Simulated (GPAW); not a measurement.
# O K ELNES/XANES of SnO2 (Cassiterite, P4_2/mnm) from DFT

Aim: the near-edge shape at the O K edge of SnO2 (Cassiterite, P4_2/mnm), and what the core hole does to it.

Main program and level: GPAW 26.7.0; X-ray absorption from dipole matrix elements to empty bands, plane-wave PAW PBE.

This is a report of a sequence of runs, with most program output left out.

### Step 1. The starting structure

Symmetry: P4_2/mnm, No. 136, tetragonal system. The conventional cell has a = 4.738 Å, b = 4.738 Å, c = 3.187 Å, α = 90.00°, β = 90.00°, γ = 90.00°. Nearest to Sn lie 6 O at 2.05 to 2.06 Å. O has 3 Sn at 2.05 to 2.06 Å nearest. Farther neighbours and most contacts between anions are not listed.

Structure file:

```xyz
6
Lattice="4.7380 0.0000 0.0000 0.0000 4.7380 0.0000 0.0000 0.0000 3.1865" Properties=species:S:1:pos:R:3 pbc="T T T"
Sn    2.3690    2.3690    1.5933
Sn    0.0000    0.0000    0.0000
O     3.8240    0.9140    1.5933
O     3.2830    3.2830    0.0000
O     0.9140    3.8240    1.5933
O     1.4550    1.4550    0.0000
```

### Step 2. The field without a hole

The ground state comes first: it tells whether the system has a gap, which decides how the excited electron is treated.

The input, scf.py:

```python
import numpy as np
from ase import Atoms
from ase.parallel import parprint, paropen
from gpaw import GPAW, PW, FermiDirac, Mixer, MixerDif, setup_paths
from gpaw.test import gen
setup_paths.insert(0, '.')
gen('O', name='nch1s', xcname='PBE', corehole=(1, 0, 0), write_xml=True)
from gpaw.mpi import world
world.barrier()

atoms = Atoms('Sn2O4',
    cell=[[4.738, 0, 0],
     [0, 4.738, 0],
     [0, 0, 3.1865]],
    scaled_positions=[[0.5, 0.5, 0.5],
     [0, 0, 0],
     [0.8071, 0.1929, 0.5],
     [0.6929, 0.6929, 0],
     [0.1929, 0.8071, 0.5],
     [0.3071, 0.3071, 0]],
    pbc=True)
atoms.calc = calc = GPAW(legacy_gpaw=True, mode=PW(500, force_complex_dtype=True), xc='PBE', setups={2: 'nch1s'},
    kpts={'size': (5, 5, 8), 'gamma': True}, occupations=FermiDirac(0.05),
    charge=0, mixer=Mixer(0.1, 5, 50), maxiter=150,
    convergence={'density': 0.0001, 'eigenstates': 1e-6}, txt='scf.txt')
energy = atoms.get_potential_energy() + calc.get_reference_energy()
ef = calc.get_fermi_level()
out = dict(energy=energy, fermi=ef, forces=atoms.get_forces().tolist())
parprint(f'all-electron energy {energy:.4f} eV, Fermi level {ef:.4f} eV')
ev = np.array([[calc.get_eigenvalues(k, s) for k in range(len(calc.get_ibz_k_points()))] for s in range(calc.get_number_of_spins())])
out['homo'], out['lumo'], out['counts'] = ev[ev < ef].max(), ev[ev > ef].min(), sorted(set((ev < ef).sum((0, 2)).tolist()))
out['filled'] = (ev[:, 0] < ef).sum(1).tolist()
import json
with paropen('out.json', 'w') as f:
    json.dump(out, f)
```

Run with:

```
OMP_NUM_THREADS=1 mpirun -n 2 gpaw python scf.py
```

It took 21 s on 2 MPI ranks of Arm Neoverse V2, shared host; peak memory 0.22 GiB.

The mesh shows a gap of 1.28 eV, so the hole is first treated in a charged cell, without the excited electron.

### Step 3. Spectrum without a core hole, O atom 3

Without a hole the spectrum is the empty density of states of the right symmetry on the absorber, weighted by matrix elements. It needs only the small cell and serves as the baseline. The data set with a hole of occupation 0 only carries the core orbital.

The absorber has 3 Sn at 2.05 Å (distorted trigonal planar, site symmetry m2m).

The input, xas.py:

```python
import numpy as np
from ase import Atoms
from ase.parallel import parprint, paropen
from gpaw import GPAW, PW, FermiDirac, Mixer, MixerDif, setup_paths
from gpaw.test import gen
setup_paths.insert(0, '.')
gen('O', name='nch1s', xcname='PBE', corehole=(1, 0, 0), write_xml=True)
from gpaw.mpi import world
world.barrier()

atoms = Atoms('Sn2O4',
    cell=[[4.738, 0, 0],
     [0, 4.738, 0],
     [0, 0, 3.1865]],
    scaled_positions=[[0.5, 0.5, 0.5],
     [0, 0, 0],
     [0.8071, 0.1929, 0.5],
     [0.6929, 0.6929, 0],
     [0.1929, 0.8071, 0.5],
     [0.3071, 0.3071, 0]],
    pbc=True)
atoms.calc = calc = GPAW(legacy_gpaw=True, mode=PW(500, force_complex_dtype=True), xc='PBE', setups={2: 'nch1s'},
    kpts={'size': (5, 5, 8), 'gamma': True}, occupations=FermiDirac(0.02),
    charge=0, mixer=Mixer(0.1, 5, 50), maxiter=150,
    convergence={'density': 0.0001, 'eigenstates': 1e-6}, txt='scf.txt')
energy = atoms.get_potential_energy() + calc.get_reference_energy()
ef = calc.get_fermi_level()
out = dict(energy=energy, fermi=ef, forces=atoms.get_forces().tolist())
parprint(f'all-electron energy {energy:.4f} eV, Fermi level {ef:.4f} eV')
ev = np.array([[calc.get_eigenvalues(k, s) for k in range(len(calc.get_ibz_k_points()))] for s in range(calc.get_number_of_spins())])
out['homo'], out['lumo'], out['counts'] = ev[ev < ef].max(), ev[ev > ef].min(), sorted(set((ev < ef).sum((0, 2)).tolist()))
out['filled'] = (ev[:, 0] < ef).sum(1).tolist()

from ase.units import Ha
from gpaw.xas import dipole_matrix_elements
nb = int(calc.get_number_of_electrons() / 2) + 46
top, nb = nb, nb + 8 + nb // 12
nscf = calc.fixed_density(kpts={'size': (4, 4, 6), 'gamma': True}, nbands=nb,
    convergence={'bands': top, 'eigenstates': 1e-5}, maxiter=60, txt='nscf.txt')
cell = atoms.cell.array
ops = [cell.T @ U.T @ np.linalg.inv(cell.T) for U in nscf.wfs.kd.symmetry.op_scc]
filled = [26]  # bands filled in the ground state, by spin
E = np.arange(-25, 34, 0.1)
fwhm = np.interp(E, [4, 25], [0.9, 3.5])
Y, X, zero, highest = 0, 0, 1e9, 1e9
for spin in range(nscf.get_number_of_spins()):
    wfs = nscf.wfs
    A = dipole_matrix_elements(wfs.setups[2])
    eps = np.zeros((wfs.kd.nibzkpts, nb))
    d = np.zeros((3, A.shape[1], wfs.kd.nibzkpts, nb), complex)
    for kpt in wfs.kpt_u:
        if kpt.s == spin and 2 in kpt.P_ani:
            eps[kpt.k] = kpt.eps_n * Ha
            d[:, :, kpt.k] = (kpt.weight * wfs.nspins / 2) ** 0.5 * np.inner(A, kpt.P_ani[2])
    world.sum(eps)
    world.sum(d)
    T = np.einsum('amkn,bmkn->abkn', d, d.conj()).real
    T = sum(np.einsum('ai,ijkn,bj->abkn', R, T, R) for R in ops) / len(ops)
    empty = np.ones_like(eps, bool) & (np.arange(nb) >= filled[spin])
    zero, highest = min(zero, eps[empty].min()), min(highest, eps[:, top - 1].min())
    lines = [(eps, T, empty)] if spin == 0 else lines + [(eps, T, empty)]
for eps, T, empty in lines:
    f = np.einsum('aakn->akn', T).reshape(3, -1)
    x = eps.ravel() - zero
    w = np.interp(x, E, fwhm) / 2.35482
    g = np.exp(-0.5 * ((E[:, None] - x) / w) ** 2) / (w * (2 * np.pi) ** 0.5)
    Y = Y + (f * empty.ravel()) @ g.T
    X = X + (f * ~empty.ravel()) @ g.T
out.update(E=E.round(2).tolist(), xas=Y.tolist(), xes=X.tolist(), zero=zero, valid=highest - zero, nk=len(eps), nb=nb)
for i in range(0, len(E), 10):
    parprint(f'{E[i]:7.2f}', *(f'{v:10.3e}' for v in Y[:, i]))
import json
with paropen('out.json', 'w') as f:
    json.dump(out, f)
```

Run with:

```
OMP_NUM_THREADS=1 mpirun -n 2 gpaw python xas.py
```

Wall time 45 s (2 MPI ranks); peak memory 0.29 GiB.

The O K spectrum, O atom 3, no core hole (energy from the lowest empty level; intensity scaled to a mean of 1 over the first 20 eV; polarised curves are means over the symmetry-equivalent atoms):

```
E (eV)  isotropic  ε ⊥ c  ε ∥ c
  -2.0       0.00   0.00   0.00
  -1.4       0.00   0.00   0.00
  -0.8       0.00   0.00   0.00
  -0.2       0.00   0.00   0.00
   0.4       0.01   0.01   0.00
   1.0       0.06   0.07   0.04
   1.6       0.15   0.14   0.15
   2.2       0.29   0.27   0.33
   2.8       0.36   0.38   0.34
   3.4       1.01   0.94   1.16
   4.0       1.80   1.30   2.81
   4.6       1.55   1.09   2.46
   5.2       1.36   1.00   2.09
   5.8       0.82   0.66   1.16
   6.4       0.76   0.58   1.12
   7.0       0.96   0.74   1.39
   7.6       1.07   0.82   1.57
   8.2       1.23   0.87   1.97
   8.8       1.55   1.15   2.36
   9.4       2.08   1.79   2.65
  10.0       2.62   2.66   2.54
  10.6       2.97   3.38   2.14
  11.2       2.89   3.42   1.83
  11.8       2.18   2.55   1.45
  12.4       1.30   1.46   0.98
  13.0       0.75   0.82   0.63
  13.6       0.52   0.57   0.42
  14.2       0.42   0.48   0.31
  14.8       0.38   0.43   0.28
  15.4       0.38   0.41   0.32
  16.0       0.40   0.42   0.38
  16.6       0.45   0.45   0.44
  17.2       0.50   0.52   0.46
  17.8       0.55   0.59   0.46
  18.4       0.58   0.64   0.46
  19.0       0.58   0.65   0.45
  19.6       0.58   0.64   0.45
  20.2       0.57   0.62   0.46
  20.8       0.57   0.62   0.46
  21.4       0.58   0.63   0.48
  22.0       0.61   0.66   0.50
  22.6       0.64   0.69   0.55
  23.2       0.67   0.70   0.62
  23.8       0.69   0.69   0.71
  24.4       0.71   0.66   0.82
  25.0       0.74   0.65   0.93
  25.6       0.77   0.64   1.03
  26.2       0.80   0.65   1.10
  26.8       0.81   0.65   1.12
  27.4       0.80   0.65   1.10
  28.0       0.78   0.65   1.05
  28.6       0.76   0.65   0.99
  29.2       0.77   0.68   0.95
  29.8       0.81   0.74   0.96
  30.4       0.90   0.84   1.02
  31.0       1.00   0.95   1.10
  31.6       1.11   1.07   1.18
```

Main maxima below 24 eV (height): 4.0 eV (1.80) and 10.8 eV (3.01). A K edge sees empty p states on the absorber.

The same matrix elements for filled bands give the O K emission of O atom 3 (ground-state approximation; energy from the lowest empty level, largest value 1):

| E (eV) | emission |
| --- | --- |
| -24.00 | 0.00 |
| -23.25 | 0.00 |
| -22.50 | 0.00 |
| -21.75 | 0.01 |
| -21.00 | 0.00 |
| -20.25 | 0.00 |
| -19.50 | 0.00 |
| -18.75 | 0.00 |
| -18.00 | 0.00 |
| -17.25 | 0.00 |
| -16.50 | 0.00 |
| -15.75 | 0.00 |
| -15.00 | 0.00 |
| -14.25 | 0.00 |
| -13.50 | 0.00 |
| -12.75 | 0.00 |
| -12.00 | 0.00 |
| -11.25 | 0.00 |
| -10.50 | 0.00 |
| -9.75 | 0.01 |
| -9.00 | 0.08 |
| -8.25 | 0.10 |
| -7.50 | 0.09 |
| -6.75 | 0.11 |
| -6.00 | 0.23 |
| -5.25 | 0.36 |
| -4.50 | 0.33 |
| -3.75 | 0.39 |
| -3.00 | 0.66 |
| -2.25 | 0.98 |
| -1.50 | 0.29 |
| -0.75 | 0.01 |
| 0.00 | 0.00 |
| 0.75 | 0.00 |
| 1.50 | 0.00 |
| 2.25 | 0.00 |
| 3.00 | 0.00 |

Emission maxima: -2.4 eV (1.00).

### Step 4. Supercell without a hole, the energy reference

The photon energy needs a difference of total energies, so the cell and mesh of the coming hole run are first run without a hole.

scf.py: that of step 2 with these lines changed.

```diff
@@ -10,15 +10,21 @@
 
-atoms = Atoms('Sn2O4',
-    cell=[[4.738, 0, 0],
-     [0, 4.738, 0],
-     [0, 0, 3.1865]],
-    scaled_positions=[[0.5, 0.5, 0.5],
+atoms = Atoms('Sn4O8',
+    cell=[[4.738, 0, 3.1865],
+     [0, 4.738, 3.1865],
+     [0, -4.738, 3.1865]],
+    scaled_positions=[[0.5, 0.25, 0.75],
+     [0.5, 0.75, 0.25],
      [0, 0, 0],
-     [0.8071, 0.1929, 0.5],
-     [0.6929, 0.6929, 0],
-     [0.1929, 0.8071, 0.5],
-     [0.3071, 0.3071, 0]],
+     [0, 0.5, 0.5],
+     [0.8071, 0.9429, 0.75],
+     [0.8071, 0.4429, 0.25],
+     [0.6929, 0, 0.3071],
+     [0.6929, 0.5, 0.8071],
+     [0.1929, 0.5571, 0.75],
+     [0.1929, 0.0571, 0.25],
+     [0.3071, 0, 0.6929],
+     [0.3071, 0.5, 0.1929]],
     pbc=True)
-atoms.calc = calc = GPAW(legacy_gpaw=True, mode=PW(500, force_complex_dtype=True), xc='PBE', setups={2: 'nch1s'},
-    kpts={'size': (5, 5, 8), 'gamma': True}, occupations=FermiDirac(0.05),
+atoms.calc = calc = GPAW(legacy_gpaw=True, mode=PW(500, force_complex_dtype=True), xc='PBE', setups={4: 'nch1s'},
+    kpts={'size': (3, 3, 3), 'gamma': True}, occupations=FermiDirac(0.02),
     charge=0, mixer=Mixer(0.1, 5, 50), maxiter=150,
```

Run with:

```
OMP_NUM_THREADS=1 mpirun -n 2 gpaw python scf.py
```

The job ended after 36 s (2 MPI ranks; peak memory 0.27 GiB; 71 s of CPU time).

Reference energy: -688443.675 eV with the cores included.

### Step 5. Spectrum with FCH, O atom 3

The holes are 5.7 Å apart. In GPAW the data set carries the hole's charge, so charge=0 means a charged cell and charge=-1 a neutral one. The excited electron is left out and a uniform background balances the charge. After the field has converged, empty bands are computed with the density fixed and the dipole matrix elements are summed.

xas.py: that of step 3 with these lines changed.

```diff
@@ -6,3 +6,3 @@
 setup_paths.insert(0, '.')
-gen('O', name='nch1s', xcname='PBE', corehole=(1, 0, 0), write_xml=True)
+gen('O', name='fch1s', xcname='PBE', corehole=(1, 0, 1), write_xml=True)
 from gpaw.mpi import world
@@ -10,15 +10,21 @@
 
-atoms = Atoms('Sn2O4',
-    cell=[[4.738, 0, 0],
-     [0, 4.738, 0],
-     [0, 0, 3.1865]],
-    scaled_positions=[[0.5, 0.5, 0.5],
+atoms = Atoms('Sn4O8',
+    cell=[[4.738, 0, 3.1865],
+     [0, 4.738, 3.1865],
+     [0, -4.738, 3.1865]],
+    scaled_positions=[[0.5, 0.25, 0.75],
+     [0.5, 0.75, 0.25],
      [0, 0, 0],
-     [0.8071, 0.1929, 0.5],
-     [0.6929, 0.6929, 0],
-     [0.1929, 0.8071, 0.5],
-     [0.3071, 0.3071, 0]],
+     [0, 0.5, 0.5],
+     [0.8071, 0.9429, 0.75],
+     [0.8071, 0.4429, 0.25],
+     [0.6929, 0, 0.3071],
+     [0.6929, 0.5, 0.8071],
+     [0.1929, 0.5571, 0.75],
+     [0.1929, 0.0571, 0.25],
+     [0.3071, 0, 0.6929],
+     [0.3071, 0.5, 0.1929]],
     pbc=True)
-atoms.calc = calc = GPAW(legacy_gpaw=True, mode=PW(500, force_complex_dtype=True), xc='PBE', setups={2: 'nch1s'},
-    kpts={'size': (5, 5, 8), 'gamma': True}, occupations=FermiDirac(0.02),
+atoms.calc = calc = GPAW(legacy_gpaw=True, mode=PW(500, force_complex_dtype=True), xc='PBE', setups={4: 'fch1s'},
+    kpts={'size': (3, 3, 3), 'gamma': True}, occupations=FermiDirac(0.02),
     charge=0, mixer=Mixer(0.1, 5, 50), maxiter=150,
@@ -35,5 +41,5 @@
 from gpaw.xas import dipole_matrix_elements
-nb = int(calc.get_number_of_electrons() / 2) + 46
+nb = int(calc.get_number_of_electrons() / 2) + 88
 top, nb = nb, nb + 8 + nb // 12
-nscf = calc.fixed_density(kpts={'size': (4, 4, 6), 'gamma': True}, nbands=nb,
+nscf = calc.fixed_density(kpts={'size': (4, 4, 4), 'gamma': True}, nbands=nb,
     convergence={'bands': top, 'eigenstates': 1e-5}, maxiter=60, txt='nscf.txt')
@@ -41,4 +47,4 @@
 ops = [cell.T @ U.T @ np.linalg.inv(cell.T) for U in nscf.wfs.kd.symmetry.op_scc]
-filled = [26]  # bands filled in the ground state, by spin
-E = np.arange(-25, 34, 0.1)
+filled = [52]  # bands filled in the ground state, by spin
+E = np.arange(-6, 34, 0.1)
 fwhm = np.interp(E, [4, 25], [0.9, 3.5])
@@ -47,3 +53,3 @@
     wfs = nscf.wfs
-    A = dipole_matrix_elements(wfs.setups[2])
+    A = dipole_matrix_elements(wfs.setups[4])
     eps = np.zeros((wfs.kd.nibzkpts, nb))
@@ -51,5 +57,5 @@
     for kpt in wfs.kpt_u:
-        if kpt.s == spin and 2 in kpt.P_ani:
+        if kpt.s == spin and 4 in kpt.P_ani:
             eps[kpt.k] = kpt.eps_n * Ha
-            d[:, :, kpt.k] = (kpt.weight * wfs.nspins / 2) ** 0.5 * np.inner(A, kpt.P_ani[2])
+            d[:, :, kpt.k] = (kpt.weight * wfs.nspins / 2) ** 0.5 * np.inner(A, kpt.P_ani[4])
     world.sum(eps)
```

Run with:

```
OMP_NUM_THREADS=1 mpirun -n 2 gpaw python xas.py
```

Elapsed: 2.8 min, on 2 MPI ranks; peak memory 0.45 GiB; 5.5 min of CPU time.

The O K spectrum, O atom 3, full core hole (charged cell) (energy from the lowest empty level; intensity scaled to a mean of 1 over the first 20 eV; polarised curves are means over the symmetry-equivalent atoms):

```csv
E (eV),isotropic,ε ⊥ c,ε ∥ c
-2.0,0.00,0.00,0.00
-1.4,0.00,0.00,0.00
-0.8,0.00,0.00,0.00
-0.2,0.00,0.00,0.00
0.4,0.01,0.01,0.01
1.0,0.09,0.08,0.11
1.6,0.15,0.14,0.17
2.2,0.41,0.35,0.54
2.8,1.09,0.97,1.33
3.4,1.42,1.17,1.92
4.0,2.40,1.64,3.93
4.6,1.84,1.13,3.24
5.2,1.20,0.87,1.88
5.8,0.70,0.64,0.81
6.4,0.75,0.74,0.78
7.0,1.18,1.03,1.47
7.6,1.51,1.35,1.83
8.2,1.66,1.53,1.91
8.8,2.16,2.08,2.33
9.4,2.71,2.89,2.35
10.0,2.59,3.05,1.66
10.6,2.11,2.60,1.11
11.2,1.66,2.01,0.98
11.8,1.17,1.33,0.85
12.4,0.71,0.75,0.62
13.0,0.45,0.45,0.43
13.6,0.35,0.37,0.32
14.2,0.31,0.35,0.24
14.8,0.29,0.33,0.21
15.4,0.31,0.34,0.25
16.0,0.36,0.37,0.34
16.6,0.43,0.43,0.44
17.2,0.51,0.52,0.50
17.8,0.59,0.62,0.53
18.4,0.65,0.70,0.54
19.0,0.67,0.74,0.55
19.6,0.67,0.73,0.56
20.2,0.66,0.71,0.57
20.8,0.66,0.69,0.58
21.4,0.68,0.71,0.61
22.0,0.72,0.75,0.67
22.6,0.77,0.78,0.75
23.2,0.82,0.80,0.87
23.8,0.87,0.79,1.03
24.4,0.93,0.79,1.20
25.0,0.99,0.80,1.36
25.6,1.05,0.83,1.49
26.2,1.09,0.87,1.54
26.8,1.09,0.88,1.51
27.4,1.06,0.89,1.40
28.0,1.01,0.88,1.27
28.6,0.98,0.90,1.14
29.2,0.99,0.95,1.08
29.8,1.06,1.04,1.10
30.4,1.17,1.17,1.18
31.0,1.30,1.30,1.28
31.6,1.39,1.41,1.35
```

Main maxima below 24 eV (height): 4.1 eV (2.42) and 9.6 eV (2.75). 

The hole costs E(hole) − E(ground) = 530.35 eV, and the lowest empty level of the hole cell on the spectrum's mesh lies at 7.08 eV, which puts the zero at 537.43 eV. One term is added: -8.91 eV, since the hole is spin-paired here and a spin-polarised one costs that much less in the free atom (computed apart). The photon energy is then 528.52 eV. The functional and the charged cell's background leave an error of a few eV in such absolute values.

### Step 6. Excitation energy, O atom 3

With the excited electron kept in the cell the system stays neutral, and the energy difference is an excitation energy by itself. In a small cell that electron takes up a good share of the lowest empty band, or all of one, which shifts the value from the true onset.

Changed against the first core-hole run: core hole to XCH, with the smearing that suits a partly filled band.

scf.py: that of step 4 with these lines changed.

```diff
@@ -6,3 +6,3 @@
 setup_paths.insert(0, '.')
-gen('O', name='nch1s', xcname='PBE', corehole=(1, 0, 0), write_xml=True)
+gen('O', name='fch1s', xcname='PBE', corehole=(1, 0, 1), write_xml=True)
 from gpaw.mpi import world
@@ -27,5 +27,5 @@
     pbc=True)
-atoms.calc = calc = GPAW(legacy_gpaw=True, mode=PW(500, force_complex_dtype=True), xc='PBE', setups={4: 'nch1s'},
-    kpts={'size': (3, 3, 3), 'gamma': True}, occupations=FermiDirac(0.02),
-    charge=0, mixer=Mixer(0.1, 5, 50), maxiter=150,
+atoms.calc = calc = GPAW(legacy_gpaw=True, mode=PW(500, force_complex_dtype=True), xc='PBE', setups={4: 'fch1s'},
+    kpts={'size': (3, 3, 3), 'gamma': True}, occupations=FermiDirac(0.04),
+    charge=-1, mixer=Mixer(0.1, 5, 50), maxiter=150,
     convergence={'density': 0.0001, 'eigenstates': 1e-6}, txt='scf.txt')
```

Run with:

```
OMP_NUM_THREADS=1 mpirun -n 2 gpaw python scf.py
```

It took 34 s on 2 MPI ranks; peak memory 0.27 GiB.

The total-energy difference is 539.29 eV. With the free-atom term of -8.91 eV for this edge, the photon energy is 530.38 eV.

### Step 7. Cell without a hole, the energy reference

The cell and mesh change for the next run, so it gets a reference energy of its own.

The input, scf.py:

```python
import numpy as np
from ase import Atoms
from ase.parallel import parprint, paropen
from gpaw import GPAW, PW, FermiDirac, Mixer, MixerDif, setup_paths
from gpaw.test import gen
setup_paths.insert(0, '.')
gen('O', name='nch1s', xcname='PBE', corehole=(1, 0, 0), write_xml=True)
from gpaw.mpi import world
world.barrier()

atoms = Atoms('Sn2O4',
    cell=[[0, 0, 3.1865],
     [4.738, 0, 0],
     [0, 4.738, 0]],
    scaled_positions=[[0.5, 0.5, 0.5],
     [0, 0, 0],
     [0.5, 0.8071, 0.1929],
     [0, 0.6929, 0.6929],
     [0.5, 0.1929, 0.8071],
     [0, 0.3071, 0.3071]],
    pbc=True)
atoms.calc = calc = GPAW(legacy_gpaw=True, mode=PW(500, force_complex_dtype=True), xc='PBE', setups={2: 'nch1s'},
    kpts={'size': (5, 3, 3), 'gamma': True}, occupations=FermiDirac(0.02),
    charge=0, mixer=Mixer(0.1, 5, 50), maxiter=150,
    convergence={'density': 0.0001, 'eigenstates': 1e-6}, txt='scf.txt')
energy = atoms.get_potential_energy() + calc.get_reference_energy()
ef = calc.get_fermi_level()
out = dict(energy=energy, fermi=ef, forces=atoms.get_forces().tolist())
parprint(f'all-electron energy {energy:.4f} eV, Fermi level {ef:.4f} eV')
ev = np.array([[calc.get_eigenvalues(k, s) for k in range(len(calc.get_ibz_k_points()))] for s in range(calc.get_number_of_spins())])
out['homo'], out['lumo'], out['counts'] = ev[ev < ef].max(), ev[ev > ef].min(), sorted(set((ev < ef).sum((0, 2)).tolist()))
out['filled'] = (ev[:, 0] < ef).sum(1).tolist()
import json
with paropen('out.json', 'w') as f:
    json.dump(out, f)
```

Elapsed: 8 s, on 2 MPI ranks; peak memory 0.19 GiB.

(Continued in part 2 of 2.)

[Logs are printed without paths, hosts, clocks, repeated set-up lines and the standing remarks that a program may print on its own settings, such as how far it seeks lower states.]

[Hosts, paths, dates, database ids (printed as entryN), source tags and the programs' standing remarks are cut or masked in the printed files.]

[Lists of maxima count a maximum above −3 eV only where it reaches 4 % of the highest in the window and stands out from its surroundings by 2 % of it (1.5 % where it reaches 55 %); shoulders and weaker maxima are passed over, and of the rest the first, up to two pre-edge ones and the few strongest are named.]
